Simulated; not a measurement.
# Simulated STM of Ni(100)-(3x1) missing row, part 2 of 4

Wanted: filled- and empty-state images of Ni(100)-(3x1) missing row.

Plane-wave DFT, PBE-D3(BJ), built-in PAW (the session's first sound run).

So far, work function, upper face (eV): step 2 (relaxing the slab) 4.63.

## (3) Images and spectra

This step: plane-wave DFT, PBE-D3(BJ), built-in PAW; Tersoff-Hamann images.

In the Tersoff-Hamann model the current follows the density of the states between the Fermi level and the bias, at the tip's place. That density is a faint tail, so the mesh is dense, empty bands are added and converged tightly, and narrow windows give the spectrum.

File input.yaml:

```yaml
crystal:
  lattice:
    - [7.4670476093, 0.0, 0.0]
    - [0.0, 2.4890158698, 0.0]
    - [0.0, 0.0, 22.28]
  atoms:
    - { symbol: Ni, position: [0.1666666667, 0.5, 0.381508079], spin: 0.7 }
    - { symbol: Ni, position: [0.5000000017, 0.5, 0.381508079], spin: 0.7 }
    - { symbol: Ni, position: [0.8333333317, 0.5, 0.381508079], spin: 0.7 }
    - { symbol: Ni, position: [1.7e-09, 0.0, 0.460502693], spin: 0.7 }
    - { symbol: Ni, position: [0.3333333317, 0.0, 0.460502693], spin: 0.7 }
    - { symbol: Ni, position: [0.6666666667, 0.0, 0.460502693], spin: 0.7 }
    - { symbol: Ni, position: [0.1666666667, 0.5, 0.5365598326], spin: 0.7 }
    - { symbol: Ni, position: [0.5057428535, 0.5, 0.5396228147], spin: 0.7 }
    - { symbol: Ni, position: [0.8275904798, 0.5, 0.5396228147], spin: 0.7 }
    - { symbol: Ni, position: [0.0040999634, 0.0, 0.6109619242], spin: 0.7 }
    - { symbol: Ni, position: [0.3292333699, 0.0, 0.6109619242], spin: 0.7 }
magnetization:
  spin_polarized: true
kpoints:
  mp_grid: { grid: [8, 24, 1] }
hamiltonian:
  xc: pbe
  dispersion: d3bj
scf:
  occupations: { method: fermi_dirac, width: 0.05 }
  convergence: { dr2_threshold: 1.0e-09 }
  n_extra_bands: 23
efield:
  axis: 3
  dipole_correction: true
  ramp_position: 0.97
  ramp_width: 0.06
output:
  band_densities:
    - { e_range: [-0.3, 0] }
    - { e_range: [-1.0, 0] }
    - { e_range: [-2.0, 0] }
    - { e_range: [0, 0.3] }
    - { e_range: [0, 1.0] }
    - { e_range: [0, 2.0] }
    - { e_range: [-2.0, -1.8] }
    - { e_range: [-1.8, -1.6] }
    - { e_range: [-1.6, -1.4] }
    - { e_range: [-1.4, -1.2] }
    - { e_range: [-1.2, -1.0] }
    - { e_range: [-1.0, -0.8] }
    - { e_range: [-0.8, -0.6] }
    - { e_range: [-0.6, -0.4] }
    - { e_range: [-0.4, -0.2] }
    - { e_range: [-0.2, 0.0] }
    - { e_range: [0.0, 0.2] }
    - { e_range: [0.2, 0.4] }
    - { e_range: [0.4, 0.6] }
    - { e_range: [0.6, 0.8] }
    - { e_range: [0.8, 1.0] }
    - { e_range: [1.0, 1.2] }
    - { e_range: [1.2, 1.4] }
    - { e_range: [1.4, 1.6] }
    - { e_range: [1.6, 1.8] }
    - { e_range: [1.8, 2.0] }
  band_residual_tolerance: 0.0001
  dos: { projected: true, e_range: [-5, 4] }
  write_potential: true
  write_density: true
  volumetric_format: npy
```

Run with:

```bash
> dft run input.yaml --threads 4 --pin off --max-ram 12288MiB --backend cpu --events-out ev --progress --plain --runs-dir out
```

Numbers of over 12 decimals in the logs are rounded to 6 here.

Log:

```text
Warning: the band count 122 (scf.n_extra_bands) hosts the net moment |M| = 7.7000 μB (N_el = 198) but caps the reachable moment at 2·n_bands − N_el = 46.0000 μB, below the 124 bands that the automatic rule leaves for it — a moment growing past the seed, or the majority channel's smearing tail, pins there with fewer empty majority states than that count leaves; raise or omit scf.n_extra_bands unless the cap is intended
[...]
Crystal: 11 atoms, lattice volume = 414.087 Å³
Basis set: ecut = 420 eV, 8107 PW (Γ)
Bands: 122, of which v1, the nominal top of the filled ones, is band 99 counted from 1 (98 counted from 0)
Symmetry: 4 space group operations
k-points: 65 of 192
[...]
Starting moments: Σ|m| = 7.7 μB on 11 of 11 sites
[...]
SCF iter   1: F=—  HF=-64224.000202 eV  |F-HF|=—  |Δ(HF+E_count)|=         —  Δρ=3.19e-2 (↑2.53e-2 ↓3.19e-2)  dr2=1.12e1  dr2_m=2.47e0  M=9.584 μB ∫|m|=10.030 μB  β_m=1.00  ethr=3.10e-3  p=0.000 e·Å  D=1.12e-7 V/Å  ΔV_dip=-0.00 eV  dr2_dipole=2.76e-2  V_vac-E_F(+/−)=7.01/7.01 eV  ⟨swp⟩=10.3  Hψ=79744  notcnv=0  defer=554
[...]
SCF iter  20: F=-64234.797876 eV  HF=-64234.797876 eV  |F-HF|=5.75e-10  |Δ(HF+E_count)|=  2.62e-10  Δρ=3.43e-7 (↑4.83e-8 ↓3.43e-7)  dr2=7.10e-10  dr2_m=9.38e-11  M=7.634 μB ∫|m|=8.698 μB  ethr=1.00e-12  p=0.026 e·Å  D=1.13e-2 V/Å  ΔV_dip=-0.25 eV  dr2_dipole=6.72e-11  V_vac-E_F(+/−)=4.65/4.90 eV  ⟨swp⟩=15.7  Hψ=66831  notcnv=0
SCF 1 converged in 20 iterations: F = -64234.797876 eV  dr2 = 7.10e-10
[...]
solved again in the potential of the output density, not every published eigenvalue holds within its bar: in spin ↑, 502 eigenvalues moved, the lowest at band 7; the one that moved furthest (k=12, band 8), published at -101.374 eV, moved by 0.00016 eV, against a bar of 0.00012 eV; in spin ↓, 515 eigenvalues moved, the lowest at band 7; the one that moved furthest (k=12, band 8), published at -100.437 eV, moved by 0.0 [...]
[...]
NSCF: frozen V_eff on 3 k-points
efield: sawtooth ramp at fractional position 0.9700 (kept from the solve that this one continues, or follows in the run), width 0.0600; the density the first Hamiltonian is built on has a dipole p = 0.026 e·Å; the dipole correction subtracts the counter field D = 1.13e-2 V/Å, which shifts the + side's vacuum level by -0.25 eV against the − side's; the planar-averaged density in the ramp window peaks in size at 2.4e-5 e/Å³
SCF converged after 20 iterations
Magnetization: 7.6338 μB (102.8169 up, 95.1831 down)
Absolute magnetization: 8.7061 μB (∫|ρ↑−ρ↓|, with the PAW one-centre terms)
[...]
Per-site moments (μB) at R_I (Å): [(0.789667, 1.026719), (0.749600, 1.026719), (0.749600, 1.026719), (0.722133, 1.007810), (0.722133, 1.007810), (0.660793, 1.018813), (0.703533, 0.990879), (0.727757, 0.991341), (0.727757, 0.991341), (0.766958, 0.990879), (0.766958, 0.990879)]
Free energy (F): -64234.797876 eV
[...]
Internal energy: -64234.633068 eV  (E = F + TS)
E sigma→0 (E₀):  -64234.715472 eV
Entropy (-TS):   -0.164808 eV (-14.983 meV/atom)
Fermi energy:    1.917726 eV
Dipole field:    D = 0.011267 V/Å  (p = 0.025783 e·Å, saw-weighted, corrected)
Work function:   Φ+ = 4.6492 eV   Φ− = 4.9002 eV
[...]
--- Band table (eV; the first three rows and the last of 130) ---
  k-point 0 ↑: bands = [... 95 lower, 1.1362, 1.1397, 1.1947, 1.2407, 1.2761, 1.2834, 1.2892, 1.3199, ... 19 higher]
  k-point 1 ↑: bands = [... 95 lower, 1.1121, 1.1738, 1.1864, 1.2473, 1.2627, 1.2662, 1.2775, 1.3368, ... 19 higher]
  k-point 2 ↑: bands = [... 95 lower, 1.1106, 1.1268, 1.1405, 1.2258, 1.2353, 1.2422, 1.2864, 1.3166, ... 19 higher]
  k-point 64 ↓: bands = [... 95 lower, 2.2845, 2.3004, 2.3940, 2.6267, 3.7063, 3.8158, 3.8335, 3.9076, ... 19 higher]
--- Band densities, each state counted as filled ---
  window                                       electrons  max residual (eV)  cut levels
  e_range: [-0.3, 0]                 0.651042 + 5.708333             3.3e-6           0
  e_range: [-1, 0]                 12.541667 + 17.218750             3.3e-6           0
  e_range: [-2, 0]                 29.343750 + 31.354167             3.3e-6           0
  e_range: [0, 0.3]                  0.500000 + 5.026042             1.0e-5           0
  e_range: [0, 1]                    1.755208 + 8.468750             4.4e-5           0
  e_range: [0, 2]                   3.494792 + 10.541667             4.5e-5           0
  e_range: [-2, -1.8]                3.171875 + 2.432292             2.3e-6           0
  e_range: [-1.8, -1.6]              2.911458 + 2.807292             2.2e-6           0
  e_range: [-1.6, -1.4]              3.223958 + 3.031250             2.6e-6           0
  e_range: [-1.4, -1.2]              3.296875 + 2.692708             2.4e-6           0
  e_range: [-1.2, -1]                4.197917 + 3.171875             2.3e-6           0
  e_range: [-1, -0.8]                4.286458 + 3.052083             2.3e-6           0
  e_range: [-0.8, -0.6]              4.760417 + 3.119792             2.6e-6           0
  e_range: [-0.6, -0.4]              2.557292 + 3.692708             2.4e-6           0
  e_range: [-0.4, -0.2]              0.484375 + 3.380208             2.6e-6           0
  e_range: [-0.2, 0]                 0.453125 + 3.973958             3.3e-6           0
  e_range: [0, 0.2]                  0.333333 + 3.234375             1.0e-5           0
  e_range: [0.2, 0.4]                0.348958 + 3.432292             9.4e-6           0
  e_range: [0.4, 0.6]                0.427083 + 0.848958             2.4e-5           0
  e_range: [0.6, 0.8]                0.260417 + 0.552083             1.2e-5           0
  e_range: [0.8, 1]                  0.385417 + 0.401042             4.4e-5           0
  e_range: [1, 1.2]                  0.359375 + 0.458333             5.7e-6           0
  e_range: [1.2, 1.4]                0.385417 + 0.437500             1.5e-5           0
  e_range: [1.4, 1.6]                0.338542 + 0.411458             4.5e-5           0
  e_range: [1.6, 1.8]                0.406250 + 0.416667             2.2e-6           0
  e_range: [1.8, 2]                  0.250000 + 0.348958             2.1e-5           0
```

Wall time 9.3 min (4 threads of Arm Neoverse V1, shared host); peak memory 6 GiB; 37 min of CPU time.

Numbers from this step:

```yaml
energy_at_zero_smearing: -64234.7155 eV
total_moment: 7.634 μB
work_function_upper_face: 4.649 eV
work_function_lower_face: 4.900 eV
dipole_along_the_normal: 0.02578 e·Å
decay_constant_at_minus_0p3_v: 1.196 Å⁻¹
decay_constant_at_minus_1_v: 1.217 Å⁻¹
decay_constant_at_minus_2_v: 1.240 Å⁻¹
decay_constant_at_plus_0p3_v: 1.147 Å⁻¹
decay_constant_at_plus_1_v: 1.080 Å⁻¹
decay_constant_at_plus_2_v: 1.001 Å⁻¹
step_between_the_vacuum_levels: -0.2510 eV
```

Tip height over the top atom over a1 and a2. Constant current at the density 3.095e-04 e/Å^3, sample bias +1 V.

Values in Å, 12 rows by 16 columns, each cell a mean:
```
3.17 3.18 3.18 3.18 3.18 3.16 3.11 3.00 2.83 2.58 2.39 2.38 2.60 2.83 3.01 3.11
3.16 3.17 3.17 3.17 3.17 3.16 3.11 2.99 2.83 2.58 2.38 2.38 2.60 2.82 3.00 3.11
3.16 3.17 3.17 3.17 3.17 3.15 3.10 2.99 2.82 2.57 2.37 2.37 2.59 2.82 3.00 3.10
3.15 3.16 3.16 3.16 3.16 3.15 3.10 2.98 2.82 2.56 2.37 2.36 2.58 2.81 2.99 3.09
3.15 3.16 3.16 3.16 3.16 3.14 3.09 2.97 2.81 2.56 2.36 2.36 2.57 2.80 2.99 3.09
3.15 3.16 3.15 3.15 3.16 3.14 3.09 2.97 2.81 2.55 2.36 2.36 2.57 2.80 2.98 3.09
3.15 3.16 3.16 3.16 3.16 3.14 3.09 2.97 2.81 2.56 2.36 2.36 2.57 2.80 2.99 3.09
3.15 3.16 3.16 3.16 3.16 3.15 3.10 2.98 2.81 2.56 2.36 2.36 2.58 2.81 2.99 3.09
3.16 3.17 3.17 3.17 3.17 3.15 3.10 2.98 2.82 2.57 2.37 2.37 2.59 2.81 3.00 3.10
3.16 3.17 3.17 3.17 3.17 3.16 3.11 2.99 2.83 2.58 2.38 2.38 2.59 2.82 3.00 3.10
3.17 3.18 3.17 3.17 3.18 3.16 3.11 3.00 2.83 2.58 2.39 2.38 2.60 2.83 3.01 3.11
3.17 3.18 3.18 3.18 3.18 3.16 3.12 3.00 2.84 2.59 2.39 2.39 2.60 2.83 3.01 3.11
```
Columns: a1 from 0 to 0.96; rows upwards: a2 from 0 to 0.944.

Tip height over the top atom over a1 and a2. Constant current at the density 2.440e-06 e/Å^3, sample bias -0.3 V.

Values in Å, 12 rows by 16 columns, each cell a mean:
```
4.61 4.61 4.61 4.61 4.61 4.60 4.57 4.50 4.41 4.27 4.19 4.18 4.28 4.40 4.51 4.57
4.61 4.61 4.61 4.61 4.61 4.60 4.57 4.50 4.41 4.27 4.18 4.18 4.28 4.40 4.51 4.57
4.60 4.61 4.61 4.61 4.61 4.60 4.57 4.50 4.40 4.27 4.18 4.18 4.28 4.40 4.51 4.57
4.60 4.61 4.61 4.61 4.61 4.60 4.57 4.50 4.40 4.27 4.18 4.18 4.28 4.40 4.51 4.57
4.60 4.61 4.60 4.60 4.61 4.60 4.57 4.50 4.40 4.27 4.18 4.18 4.28 4.40 4.50 4.57
4.60 4.61 4.60 4.60 4.61 4.60 4.57 4.50 4.40 4.27 4.18 4.18 4.28 4.40 4.50 4.57
4.60 4.61 4.60 4.60 4.61 4.60 4.57 4.50 4.40 4.27 4.18 4.18 4.28 4.40 4.50 4.57
4.60 4.61 4.61 4.61 4.61 4.60 4.57 4.50 4.40 4.27 4.18 4.18 4.28 4.40 4.51 4.57
4.60 4.61 4.61 4.61 4.61 4.60 4.57 4.50 4.40 4.27 4.18 4.18 4.28 4.40 4.51 4.57
4.61 4.61 4.61 4.61 4.61 4.60 4.57 4.50 4.41 4.27 4.18 4.18 4.28 4.40 4.51 4.57
4.61 4.61 4.61 4.61 4.61 4.60 4.57 4.50 4.41 4.27 4.19 4.18 4.28 4.40 4.51 4.57
4.61 4.61 4.61 4.61 4.61 4.60 4.57 4.50 4.41 4.27 4.19 4.18 4.28 4.40 4.51 4.57
```
Columns: a1 from 0 to 0.96; rows upwards: a2 from 0 to 0.944.

Tip height over the top atom over a1 and a2. Constant current at the density 1.979e-06 e/Å^3, sample bias -0.3 V, tip polarisation 0.4 along the up spin.

Values in Å, 12 rows by 16 columns, each cell a mean:
```
4.60 4.61 4.62 4.62 4.61 4.60 4.57 4.50 4.41 4.28 4.19 4.19 4.29 4.40 4.51 4.57
4.60 4.61 4.61 4.61 4.61 4.60 4.57 4.50 4.40 4.28 4.19 4.19 4.29 4.40 4.50 4.57
4.60 4.61 4.61 4.61 4.61 4.60 4.57 4.50 4.40 4.28 4.19 4.19 4.29 4.40 4.50 4.57
4.60 4.61 4.61 4.61 4.61 4.60 4.57 4.49 4.40 4.28 4.19 4.19 4.28 4.40 4.50 4.56
4.60 4.61 4.61 4.61 4.61 4.60 4.57 4.49 4.40 4.28 4.19 4.19 4.28 4.40 4.50 4.56
4.60 4.61 4.61 4.61 4.61 4.60 4.57 4.49 4.40 4.28 4.19 4.19 4.28 4.40 4.50 4.56
4.60 4.61 4.61 4.61 4.61 4.60 4.57 4.49 4.40 4.28 4.19 4.19 4.28 4.40 4.50 4.56
4.60 4.61 4.61 4.61 4.61 4.60 4.57 4.49 4.40 4.28 4.19 4.19 4.28 4.40 4.50 4.56
4.60 4.61 4.61 4.61 4.61 4.60 4.57 4.50 4.40 4.28 4.19 4.19 4.29 4.40 4.50 4.56
4.60 4.61 4.61 4.61 4.61 4.60 4.57 4.50 4.40 4.28 4.19 4.19 4.29 4.40 4.50 4.57
4.60 4.61 4.62 4.62 4.61 4.60 4.57 4.50 4.41 4.28 4.19 4.19 4.29 4.40 4.50 4.57
4.60 4.61 4.62 4.62 4.62 4.60 4.57 4.50 4.41 4.28 4.19 4.19 4.29 4.40 4.51 4.57
```
Columns: a1 from 0 to 0.96; rows upwards: a2 from 0 to 0.944.

Tip height over the top atom over a1 and a2. Constant current at the density 4.094e-04 e/Å^3, sample bias -2 V.

Ten even steps from '0' (2.27 Å) to '9' (3.19 Å):
```
9999999999876531001246789
9999999999876531001246789
9999999999876531001246789
9999999999876531001246789
9999999999876531001246788
9999999999876531001246788
9999999999876531001246788
9999999999876531001246788
9999999999876531001246788
9999999999876531001246788
9999999999876531001246788
9999999999876531001246788
9999999999876531001246788
9999999999876531001246789
9999999999876531001246789
9999999999876531001246789
9999999999876531001246789
9999999999876531001246789
```
Columns: a1 from 0 to 0.96; rows upwards: a2 from 0 to 0.944.

Density over a1 and a2. Constant height 4.5 Å over the top atom, sample bias -2 V, tip polarisation 0.4 along the up spin.

Values in units of 1e-5 e/Å³, 12 rows by 16 columns, each cell a mean:
```
1.3 1.4 1.4 1.4 1.4 1.3 1.1 0.9 0.7 0.5 0.4 0.4 0.5 0.7 0.9 1.1
1.3 1.4 1.4 1.4 1.4 1.3 1.1 0.9 0.7 0.5 0.4 0.4 0.5 0.7 0.9 1.1
1.3 1.4 1.4 1.4 1.4 1.3 1.1 0.9 0.7 0.5 0.4 0.4 0.5 0.7 0.9 1.1
1.3 1.4 1.4 1.4 1.4 1.3 1.1 0.9 0.7 0.5 0.4 0.4 0.5 0.7 0.9 1.1
1.3 1.4 1.4 1.4 1.4 1.3 1.1 0.9 0.7 0.5 0.4 0.4 0.5 0.6 0.9 1.1
1.3 1.4 1.4 1.4 1.4 1.3 1.1 0.9 0.7 0.5 0.4 0.4 0.5 0.6 0.9 1.1
1.3 1.4 1.4 1.4 1.4 1.3 1.1 0.9 0.7 0.5 0.4 0.4 0.5 0.6 0.9 1.1
1.3 1.4 1.4 1.4 1.4 1.3 1.1 0.9 0.7 0.5 0.4 0.4 0.5 0.6 0.9 1.1
1.3 1.4 1.4 1.4 1.4 1.3 1.1 0.9 0.7 0.5 0.4 0.4 0.5 0.7 0.9 1.1
1.3 1.4 1.4 1.4 1.4 1.3 1.1 0.9 0.7 0.5 0.4 0.4 0.5 0.7 0.9 1.1
1.3 1.4 1.4 1.4 1.4 1.3 1.1 0.9 0.7 0.5 0.4 0.4 0.5 0.7 0.9 1.1
1.3 1.4 1.4 1.4 1.4 1.3 1.1 0.9 0.7 0.5 0.4 0.4 0.5 0.7 0.9 1.1
```
Columns: a1 from 0 to 0.96; rows upwards: a2 from 0 to 0.944.

Local density of states 4 A over the top atom against energy, zero at the Fermi level; values in e/(Å³ eV):

```csv
energy (eV),mean over the cell,over Ni (atom 10)
-1.90,2.8e-6,3.4e-6
-1.70,5.0e-6,6.4e-6
-1.50,6.1e-6,7.9e-6
-1.30,9.6e-6,1.2e-5
-1.10,2.2e-5,3.0e-5
-0.90,2.0e-5,2.7e-5
-0.70,2.2e-5,3.0e-5
-0.50,3.6e-5,5.0e-5
-0.30,2.5e-5,3.3e-5
-0.10,2.7e-5,3.7e-5
0.10,2.6e-5,3.5e-5
0.30,3.2e-5,4.3e-5
0.50,3.0e-5,3.9e-5
0.70,4.4e-5,5.7e-5
0.90,5.1e-5,6.6e-5
1.10,8.1e-5,1.0e-4
1.30,9.6e-5,1.2e-4
1.50,6.7e-5,8.8e-5
1.70,1.0e-4,1.3e-4
1.90,7.0e-5,8.4e-5
```

The spin polarisation of the vacuum states at 4 A by energy, zero at the Fermi level:

```csv
energy (eV),mean over the cell,over Ni (atom 10)
-1.90,0.102,0.0595
-1.70,-0.135,-0.225
-1.50,0.336,0.371
-1.30,0.173,0.197
-1.10,0.613,0.652
-0.90,0.0657,0.0926
-0.70,0.149,0.178
-0.50,-0.545,-0.561
-0.30,-0.347,-0.376
-0.10,-0.527,-0.545
0.10,-0.196,-0.177
0.30,0.00643,0.0368
0.50,-0.166,-0.181
0.70,-0.0359,-0.0547
0.90,0.0472,0.0326
1.10,0.245,0.268
1.30,-0.218,-0.189
1.50,0.00661,-0.0453
1.70,-0.0514,-0.0337
1.90,0.145,0.0837
```

States from -2 to 0 eV. Planar mean of the window's density against height over the top atom:

```csv
height over the top atom (Å),planar mean of the window's density (e/Å³)
1.50,0.0154
1.75,0.00852
2.00,0.00464
2.25,0.00253
2.50,0.00138
2.75,7.5e-4
3.00,4.1e-4
3.25,2.2e-4
3.50,1.2e-4
3.75,6.5e-5
4.00,3.5e-5
4.25,1.9e-5
4.50,1.0e-5
4.75,5.4e-6
5.00,2.9e-6
5.25,1.5e-6
5.50,8.2e-7
5.75,4.4e-7
6.00,2.4e-7
6.25,1.3e-7
6.50,6.8e-8
6.75,3.7e-8
7.00,2.0e-8
```

Projected DOS per atom over height of the atomic layer and energy from the Fermi level. Layers: Ni3 Ni3 Ni3 Ni2 from below.

Ten even steps from '_' (0.08 states/eV) to '@' (3.94 states/eV), each cell a mean:
```
________
________
________
________
________
________
________
________
......::
==----==
**--==++
@@##%%@@
@@****@@
##****##
**==++**
++++**++
--====--
--++==--
::==--::
..----..
__::..__
________
```
Columns: height of the atomic layer (Å) from 8.5 to 13.6; rows upwards: energy from the Fermi level (eV) from -4.97 to 3.92.

Site moment by atom:

```csv
atom,site moment (μB)
Ni1,0.790
Ni2,0.750
Ni3,0.750
Ni4,0.722
Ni5,0.722
Ni6,0.661
Ni7,0.704
Ni8,0.728
Ni9,0.728
Ni10,0.767
Ni11,0.767
```

Spin density in the ca plane at fractional y = 0.500, with atoms of Ni within 0.2 Å of it.

Ten even steps from '0' (0.0 e/Å³) to '9' (2.3 e/Å³), each cell a mean:
```
00000000000000000000000000000000000000000000
00000000000000001000000000000000000000000000
00000000000000027300000003620000000000000000
00000000000000028300000004820000000000000000
00000000000000001000000001200000000000000000
00000000000000000000000000000000000000000000
00000000000000000000000000000000000000000000
00000000000000000000000000000000000000000000
00000000000000002100000001210000000000000000
00000000000000029400000004920000000000000000
00000000000000015200000002410000000000000000
00000000000000000000000000000000000000000000
00000000000000000000000000000000000000000000
00000000000000000000000000000000000000000000
00000000000000000000000000000000000000000000
00000000000000014200000002300000000000000000
00000000000000029400000005810000000000000000
00000000000000013100000002200000000000000000
00000000000000000000000000000000000000000000
00000000000000000000000000000000000000000000
```
Columns run along c (16.0 Å, from fractional 0.12 to 0.84 of the cell), rows up along a (7.5 Å). Atoms in or near the plane, at fractional coordinates: Ni at (0.38, 0.17), Ni at (0.38, 0.50), Ni at (0.38, 0.83), Ni at (0.54, 0.17), Ni at (0.54, 0.51), Ni at (0.54, 0.83).

Band density in the ca plane at fractional y = 0.500, with atoms of Ni within 0.2 Å of it.

Values in units of 1e-1 Å⁻³, 11 rows by 16 columns, each cell a mean:
```
0.0 0.0 0.0 0.0 0.0 0.4 0.4 0.0 0.0 0.3 0.1 0.1 0.0 0.0 0.0 0.0
0.0 0.0 0.0 0.0 0.1 4.4 6.0 0.0 0.2 5.7 0.4 0.0 0.0 0.0 0.0 0.0
0.0 0.0 0.0 0.0 0.1 1.2 1.5 0.0 0.1 1.9 0.3 0.0 0.0 0.0 0.0 0.0
0.0 0.0 0.0 0.0 0.0 0.1 0.1 0.0 0.0 0.1 0.1 0.0 0.0 0.0 0.0 0.0
0.0 0.0 0.0 0.0 0.1 1.1 1.3 0.0 0.1 1.7 0.3 0.0 0.0 0.0 0.0 0.0
0.0 0.0 0.0 0.0 0.1 4.5 6.0 0.0 0.2 5.9 0.4 0.0 0.0 0.0 0.0 0.0
0.0 0.0 0.0 0.0 0.0 0.4 0.4 0.0 0.0 0.3 0.1 0.1 0.0 0.0 0.0 0.0
0.0 0.0 0.0 0.0 0.0 0.1 0.1 0.0 0.0 0.1 0.0 0.1 0.0 0.0 0.0 0.0
0.0 0.0 0.0 0.0 0.1 2.4 3.2 0.0 0.1 3.4 0.2 0.0 0.0 0.0 0.0 0.0
0.0 0.0 0.0 0.0 0.1 2.7 3.6 0.0 0.1 3.8 0.2 0.0 0.0 0.0 0.0 0.0
0.0 0.0 0.0 0.0 0.0 0.2 0.1 0.0 0.0 0.1 0.0 0.1 0.0 0.0 0.0 0.0
```
Columns run along c (16.0 Å, from fractional 0.12 to 0.84 of the cell), rows up along a (7.5 Å). Atoms in or near the plane, at fractional coordinates: Ni at (0.38, 0.17), Ni at (0.38, 0.50), Ni at (0.38, 0.83), Ni at (0.54, 0.17), Ni at (0.54, 0.51), Ni at (0.54, 0.83).

(Part 2 of 4 ends here.)

[Logs are printed without paths, hosts, clocks, repeated set-up lines and the standing remarks that a program may print on its own settings, such as how far it seeks lower states.]

[Hosts, paths, dates, database ids (printed as entryN), source tags and the programs' standing remarks are cut or masked in the printed files.]
